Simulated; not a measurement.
# O on Li(110): change of the work function, part 4 of 5

Wanted: Δφ(θ) for O/Li(110), starting from the longbridge site.

Plane-wave DFT, r2SCAN, built-in PAW (the session's first sound run).

So far, work function, upper face (eV): step 2 (the clean slab) 3.25; step 3 (37 atoms, coverage 0.111 ML, cell 3x3) 3.04; step 4 (17 atoms, coverage 0.25 ML, cell 2x2) 2.73; step 5 (18 atoms, coverage 0.5 ML, cell 2x2) 2.28.

**6. Adsorbate added, k-mesh 11×11×1, coverage 1 ML**

System of this step: Li4O (O/Li(110)). The cell holds 5 atoms: 4 Li and 1 O. Cell: a = 3.022 Å, b = 3.022 Å, c = 26.146 Å, α = 90.0°, β = 90.0°, γ = 70.5°. Vacuum lies along c.

Another coverage, to see how the dipoles act on each other as their distance changes.

Input file input.yaml:

```yaml
crystal:
  lattice:
    - [2.4678026663, -1.745, 0.0]
    - [2.4678026663, 1.745, 0.0]
    - [0.0, 0.0, 26.1455521384]
  atoms:
    - { symbol: Li, position: [0.0, 0.0, 0.3442268097] }
    - { symbol: Li, position: [0.5, 0.5, 0.4386139029] }
    - { symbol: Li, position: [0.0, 0.0, 0.5330812111] }
    - { symbol: Li, position: [0.5, 0.5, 0.6233513073] }
    - { symbol: O, position: [0.0, 0.0, 0.6557731903] }
kpoints:
  mp_grid: { grid: [11, 11, 1] }
hamiltonian:
  xc: r2scan
scf:
  occupations: { method: fermi_dirac, width: 0.1 }
  convergence: { dr2_threshold: 1.0e-08 }
efield:
  axis: 3
  dipole_correction: true
  ramp_position: 0.97
  ramp_width: 0.06
relax:
  f_tol: 0.02
  max_steps: 60
  constraints: [{ sites: [0, 1] }]
output:
  bader: true
  write_potential: true
  write_density: true
  volumetric_format: npy
```

On the command line:

```bash
> dft run input.yaml --threads 4 --pin off --max-ram 6144MiB --backend cpu --events-out ev --progress --plain --runs-dir out
```

Numbers of over 12 decimals in the logs are rounded to 6 here.

The program printed:

```text
[...]
Crystal: 5 atoms, lattice volume = 225.182 Å³
Basis set: ecut = 500 eV, 5757 PW (Γ), exchange–correlation on 96×96×768 points (64 copies of the dense FFT grid, shifted against one another)
Bands: 14, of which v1, the nominal top of the filled ones, is band 9 counted from 1 (8 counted from 0)
Symmetry: 4 space group operations
[...]
0     Li      0.8113     0.0004    -0.0193
     1     Li      0.8183     0.0005    -0.0233
     2     Li      0.8515     0.0007     0.5899
     3     Li      0.8958     0.0011     0.8958
     4      O     -1.4431     0.0019    -1.4431
  maxima off the nuclei: 6, with 1.9339 electrons
[...]
charge, to which what the maxima have on the atom's side is counted
  estimated error of the sums over rays = 8.8e-4 e
[key lines of the parts left out:]
SCF converged after 2 iterations
Free energy (F): -1389.587875 eV
Fermi energy:    -2.109382 eV
Dipole field:    D = -0.051296 V/Å  (p = -0.063834 e·Å, saw-weighted, corrected)
Work function:   Φ+ = 4.5720 eV   Φ− = 3.2308 eV
```

Elapsed: 72 s, on 4 threads of Intel Xeon 6975P-C (Granite Rapids), shared host; peak memory 0.99 GiB.

Step by step:

```tsv
step	energy less that of the first step (eV)	largest force component (eV/Å)
1	0.0000	2.4995
2	-0.7217	2.2362
3	-1.3515	2.1368
4	-1.9488	2.1791
5	-2.5579	1.9474
6	-3.0025	0.3261
7	-3.0249	0.0803
8	-3.0301	0.0372
9	-3.0323	0.0208
10	-3.0324	0.0046
```

The run keeps the 4 symmetry operations that it works with, so distortions that break them were not tested.

The atoms that moved most (Å):

```tsv
atom	dx	dy	dz	length
O5	0.000	0.000	-1.282	1.282
Li3	0.000	0.000	0.234	0.234
Li4	0.000	0.000	0.025	0.025
```

The relaxed structure:

```xyz
5
Lattice="2.4678 -1.7450 0.0000 2.4678 1.7450 0.0000 0.0000 0.0000 26.1456" Properties=species:S:1:pos:R:3
Li    0.0000    0.0000    9.0000
Li    2.4678    0.0000   11.4678
Li    0.0000    0.0000   14.1716
Li    2.4678    0.0000   16.3233
O     0.0000    0.0000   15.8636
```

The relaxation took 10 steps and lowered the energy by 3.0 eV; the largest force on the free atoms ends at 0.0046 eV/Å.

The covered face has 4.57 eV, +1.32 eV against the clean one; the bare back face has moved by -0.08 eV, a measure of how thin the slab is. The added atoms end 0.5 Å under the highest substrate atom on average, so this is no overlayer any more.

**7. Work function against coverage**

This step: plane-wave DFT, r2SCAN, built-in PAW; work function against coverage.

The runs are now put side by side.

Numbers from this step:

| Property | Result |
| --- | --- |
| work function of the clean face | 3.252 eV |
| largest change of the work function | 1.320 eV |

Table of work function of the covered face by coverage:

```tsv
coverage (adsorbates/nm²)	work function of the covered face (eV)
0.00	3.25
1.29	3.04
2.90	2.73
5.81	2.28
11.61	4.57
```

The dipole per adsorbate comes from the change of the cell's dipole. Coverage, by row:

```tsv
coverage (1/nm²)	coverage (ML)	work function (eV)	change (eV)	dipole per adsorbate, positive end outwards (debye)	mean height of the added atoms over the highest substrate atom (Å)
1.29	0.1111	3.039	-0.2126	0.468	-0.1808
2.903	0.25	2.727	-0.5252	0.452	-0.1629
5.805	0.5	2.276	-0.9756	0.445	-0.3782
11.61	1	4.572	1.32	-0.32	-0.4597
```

**8. The 0.25 ML cell at another level of theory, cutoff 420 eV, functional RPBE**

This step: plane-wave DFT, RPBE, built-in PAW.

System of this step: Li16O (O/Li(110)). The cell holds 17 atoms: 16 Li and 1 O. Its edges and angles: a = 6.045 Å, b = 6.045 Å, c = 26.146 Å, α = 90.0°, β = 90.0°, γ = 70.5°. Vacuum lies along c.

The geometry is kept and the functional is RPBE; other changes against the main runs: cutoff 500 → 420.

Input file input.yaml:

```yaml
crystal:
  lattice:
    - [4.9356053326, -3.49, 0.0]
    - [4.9356053326, 3.49, 0.0]
    - [0.0, 0.0, 26.1455521384]
  atoms:
    - { symbol: Li, position: [0.0, 0.0, 0.3442268097] }
    - { symbol: Li, position: [0.25, 0.25, 0.4386139029] }
    - { symbol: Li, position: [0.0, 0.0, 0.5432685677] }
    - { symbol: Li, position: [0.1851093999, 0.1851093999, 0.6211123581] }
    - { symbol: Li, position: [0.0, 0.5, 0.3442268097] }
    - { symbol: Li, position: [0.25, 0.75, 0.4386139029] }
    - { symbol: Li, position: [0.0, 0.5, 0.528277335] }
    - { symbol: Li, position: [0.2617626538, 0.7382373462, 0.6202254179] }
    - { symbol: Li, position: [0.5, 0.0, 0.3442268097] }
    - { symbol: Li, position: [0.75, 0.25, 0.4386139029] }
    - { symbol: Li, position: [0.5, 0.0, 0.528277335] }
    - { symbol: Li, position: [0.7382373462, 0.2617626538, 0.6202254179] }
    - { symbol: Li, position: [0.5, 0.5, 0.3442268097] }
    - { symbol: Li, position: [0.75, 0.75, 0.4386139029] }
    - { symbol: Li, position: [0.5, 0.5, 0.5293499346] }
    - { symbol: Li, position: [0.8148906001, 0.8148906001, 0.6211123581] }
    - { symbol: O, position: [0.0, 0.0, 0.6148831563] }
kpoints:
  mp_grid: { grid: [6, 6, 1] }
hamiltonian:
  xc: rpbe
scf:
  occupations: { method: fermi_dirac, width: 0.1 }
  convergence: { dr2_threshold: 1.0e-08 }
efield:
  axis: 3
  dipole_correction: true
  ramp_position: 0.97
  ramp_width: 0.06
output:
  write_potential: true
  write_density: true
  volumetric_format: npy
```

The program printed:

```text
[...]
Crystal: 17 atoms, lattice volume = 900.728 Å³
Basis set: ecut = 420 eV, 17565 PW (Γ)
Bands: 44, of which v1, the nominal top of the filled ones, is band 27 counted from 1 (26 counted from 0)
Symmetry: 4 space group operations
[...]
k-points: 13 of 36
[...]
SCF iter   1: F=—  HF=-3857.146278 eV  |F-HF|=—  |Δ(HF+E_count)|=         —  Δρ=1.46e-3  dr2=7.81e-2  ethr=1.77e-3  p=0.093 e·Å  D=1.88e-2 V/Å  ΔV_dip=-0.49 eV  dr2_dipole=1.05e-2  V_vac-E_F(+/−)=2.63/3.12 eV  ⟨swp⟩=12.5  Hψ=3661  notcnv=0  defer=11
[...]
SCF iter   9: F=-3857.137148 eV  HF=-3857.137148 eV  |F-HF|=5.23e-10  |Δ(HF+E_count)|=   1.34e-8  Δρ=2.83e-7  dr2=1.70e-9  ethr=1.85e-11  p=0.102 e·Å  D=2.05e-2 V/Å  ΔV_dip=-0.53 eV  dr2_dipole=1.91e-11  V_vac-E_F(+/−)=2.68/3.22 eV  ⟨swp⟩=19.7  Hψ=2234  notcnv=0
SCF 1 converged in 9 iterations: F = -3857.137148 eV  dr2 = 1.70e-9
[...]
SCF converged after 9 iterations
Free energy (F): -3857.137148 eV
[...]
Internal energy: -3856.870457 eV  (E = F + TS)
E sigma→0 (E₀):  -3857.003802 eV
Entropy (-TS):   -0.266691 eV (-15.688 meV/atom)
Fermi energy:    -1.303465 eV
Dipole field:    D = 0.020455 V/Å  (p = 0.101820 e·Å, saw-weighted, corrected)
Work function:   Φ+ = 2.6824 eV   Φ− = 3.2172 eV
[...]
--- Band table (eV; the first three rows and the last of 13) ---
  k-point 0: bands = [... 23 lower, -1.4752, -1.2882, -1.2496, -1.2005, -1.1283, -1.0163, -0.9323, -0.7830, ... 13 higher]
  k-point 1: bands = [... 23 lower, -2.1727, -1.5568, -1.4111, -1.3640, -1.0059, -0.8498, -0.7916, -0.7042, ... 13 higher]
  k-point 2: bands = [... 23 lower, -2.3992, -2.1649, -1.5132, -1.2961, -1.1138, -1.0540, -0.7228, -0.2877, ... 13 higher]
  k-point 12: bands = [... 23 lower, -2.5378, -2.1846, -2.1699, -1.6254, -1.5722, -1.3414, -1.0395, -0.3031, ... 13 higher]
```

It took 7.8 s on 4 threads; peak memory 1.5 GiB.

This step gave:

| Item | Value |
| --- | --- |
| energy at zero smearing | -3857.0038 eV |
| work function, upper face | 2.682 eV |
| work function, lower face | 3.217 eV |
| dipole along the normal | 0.1018 e·Å |
| step between the vacuum levels | -0.5348 eV |

The work function comes to 2.68 eV, -0.04 eV from the first level.

**9. The 0.25 ML cell at another level of theory, cutoff 420 eV, functional PBEsol**

This step: plane-wave DFT, PBEsol, built-in PAW.

The geometry is kept and the functional is PBEsol; other changes against the main runs: cutoff 500 → 420.

input.yaml, as its differences from that of step 8:

```diff
@@ -26,3 +26,3 @@
 hamiltonian:
-  xc: rpbe
+  xc: pbesol
 scf:
```

The program printed:

```text
[...]
Crystal: 17 atoms, lattice volume = 900.728 Å³
Basis set: ecut = 420 eV, 17565 PW (Γ)
Bands: 44, of which v1, the nominal top of the filled ones, is band 27 counted from 1 (26 counted from 0)
Symmetry: 4 space group operations
[...]
k-points: 13 of 36
[...]
SCF iter   1: F=—  HF=-3809.503269 eV  |F-HF|=—  |Δ(HF+E_count)|=         —  Δρ=3.09e-3  dr2=1.17e-1  ethr=1.77e-3  p=0.093 e·Å  D=1.88e-2 V/Å  ΔV_dip=-0.49 eV  dr2_dipole=1.51e-3  V_vac-E_F(+/−)=2.68/3.17 eV  ⟨swp⟩=12.8  Hψ=3662  notcnv=0  defer=10
[...]
SCF iter   9: F=-3809.476590 eV  HF=-3809.476590 eV  |F-HF|=3.47e-10  |Δ(HF+E_count)|=   1.48e-8  Δρ=3.12e-7  dr2=1.46e-9  ethr=1.85e-11  p=0.100 e·Å  D=2.00e-2 V/Å  ΔV_dip=-0.52 eV  dr2_dipole=7.53e-11  V_vac-E_F(+/−)=2.77/3.30 eV  ⟨swp⟩=20.2  Hψ=2185  notcnv=0
SCF 1 converged in 9 iterations: F = -3809.476590 eV  dr2 = 1.46e-9
[...]
SCF converged after 9 iterations
Free energy (F): -3809.476590 eV
[...]
Internal energy: -3809.207652 eV  (E = F + TS)
E sigma→0 (E₀):  -3809.342121 eV
Entropy (-TS):   -0.268938 eV (-15.820 meV/atom)
Fermi energy:    -1.379070 eV
Dipole field:    D = 0.020036 V/Å  (p = 0.099735 e·Å, saw-weighted, corrected)
Work function:   Φ+ = 2.7727 eV   Φ− = 3.2965 eV
[...]
--- Band table (eV; the first three rows and the last of 13) ---
  k-point 0: bands = [... 23 lower, -1.5577, -1.3669, -1.3233, -1.2803, -1.2045, -1.0933, -1.0180, -0.8873, ... 13 higher]
  k-point 1: bands = [... 23 lower, -2.2422, -1.6321, -1.4878, -1.4466, -1.0874, -0.9314, -0.8715, -0.7944, ... 13 higher]
  k-point 2: bands = [... 23 lower, -2.4587, -2.2344, -1.5857, -1.3690, -1.1914, -1.1364, -0.8072, -0.3788, ... 13 higher]
  k-point 12: bands = [... 23 lower, -2.5984, -2.2524, -2.2373, -1.6843, -1.6340, -1.4172, -1.1127, -0.3906, ... 13 higher]
```

The job ended after 7.9 s (4 threads; peak memory 1.6 GiB).

This step gave:

```
energy at zero smearing        : -3809.3421 eV
work function, upper face      : 2.773 eV
work function, lower face      : 3.297 eV
dipole along the normal        : 0.09973 e·Å
step between the vacuum levels : -0.5239 eV
```

The work function comes to 2.77 eV, +0.05 eV from the first level.

**10. The 0.25 ML cell at another level of theory, cutoff 1380 eV, functional PBE**

This step: plane-wave DFT, PBE, JTH PAW.

The geometry is kept and the functional is PBE; other changes against the main runs: JTH PAW files and cutoff 500 → 1380.

input.yaml, as its differences from that of step 9:

```diff
@@ -26,3 +26,4 @@
 hamiltonian:
-  xc: pbesol
+  xc: pbe
+  pseudopotentials: { kind: paw, source: jth }
 scf:
```

The program printed:

```text
[...]
k-point 1: bands = [... 23 lower, -2.2353, -1.6248, -1.4785, -1.4309, -1.0791, -0.9230, -0.8643, -0.7819, ... 13 higher]
  k-point 2: bands = [... 23 lower, -2.4567, -2.2283, -1.5783, -1.3630, -1.1819, -1.1219, -0.7973, -0.3636, ... 13 higher]
  k-point 12: bands = [... 23 lower, -2.5955, -2.2459, -2.2305, -1.6835, -1.6315, -1.4083, -1.1062, -0.3741, ... 13 higher]
[key lines of the parts left out:]
SCF converged after 11 iterations
Free energy (F): -3843.223299 eV
Fermi energy:    -1.370343 eV
Dipole field:    D = 0.019659 V/Å  (p = 0.097856 e·Å, saw-weighted, corrected)
Work function:   Φ+ = 2.7504 eV   Φ− = 3.2643 eV
```

Run time: 74 s. Hardware: 4 threads; peak memory 4.8 GiB; 4.4 min of CPU time.

The work function comes to 2.75 eV, +0.02 eV from the first level.

**11. The 0.25 ML cell at another level of theory, cutoff 1240 eV, functional PBE**

This step: plane-wave DFT, PBE, norm-conserving.

The geometry is kept and the functional is PBE; other changes against the main runs: norm-conserving files and cutoff 500 → 1240.

input.yaml, as its differences from that of step 10:

```diff
@@ -27,3 +27,3 @@
   xc: pbe
-  pseudopotentials: { kind: paw, source: jth }
+  pseudopotentials: { kind: nc }
 scf:
```

The program printed:

```text
[...]
Crystal: 17 atoms, lattice volume = 900.728 Å³
Basis set: ecut = 1240 eV, 89299 PW (Γ)
Bands: 44, of which v1, the nominal top of the filled ones, is band 27 counted from 1 (26 counted from 0)
Symmetry: 4 space group operations
[...]
k-points: 13 of 36
[...]
k-point 1: bands = [... 23 lower, -2.2586, -1.6479, -1.5020, -1.4546, -1.1020, -0.9464, -0.8877, -0.8051, ... 13 higher]
  k-point 2: bands = [... 23 lower, -2.4800, -2.2516, -1.6019, -1.3864, -1.2057, -1.1457, -0.8209, -0.3875, ... 13 higher]
  k-point 12: bands = [... 23 lower, -2.6189, -2.2696, -2.2540, -1.7072, -1.6555, -1.4327, -1.1302, -0.3981, ... 13 higher]
[key lines of the parts left out:]
SCF converged after 14 iterations
Free energy (F): -3615.120941 eV
Fermi energy:    -1.394027 eV
Dipole field:    D = 0.019661 V/Å  (p = 0.097870 e·Å, saw-weighted, corrected)
Work function:   Φ+ = 2.7498 eV   Φ− = 3.2639 eV
```

Run time: 55 s. Hardware: 4 threads; peak memory 5 GiB.

The work function comes to 2.75 eV, +0.02 eV from the first level.

**12. Side by side**

Times are for 4 threads of Intel Xeon 6975P-C (Granite Rapids), shared host. Results by setting:

```tsv
no.	functional	work function, upper face (eV)	dipole along the normal (e·Å)	time	memory (GiB)
1	rpbe	2.682	0.1018	7.8 s	1.5
2	pbesol	2.773	0.09973	7.9 s	1.6
3	pbe	2.750	0.09786	74 s	4.8
4	pbe	2.750	0.09787	55 s	5.0
```

(Continued in part 5 of 5.)

[Logs are printed without paths, hosts, clocks, repeated set-up lines and the standing remarks that a program may print on its own settings, such as how far it seeks lower states.]

[Hosts, paths, dates, database ids (printed as entryN), source tags and the programs' standing remarks are cut or masked in the printed files.]

[Maps of the electrostatic potential energy from the program leave out the sawtooth potential of an applied field or a dipole correction, so their vacuum need not be flat; planar profiles and work functions include it.]
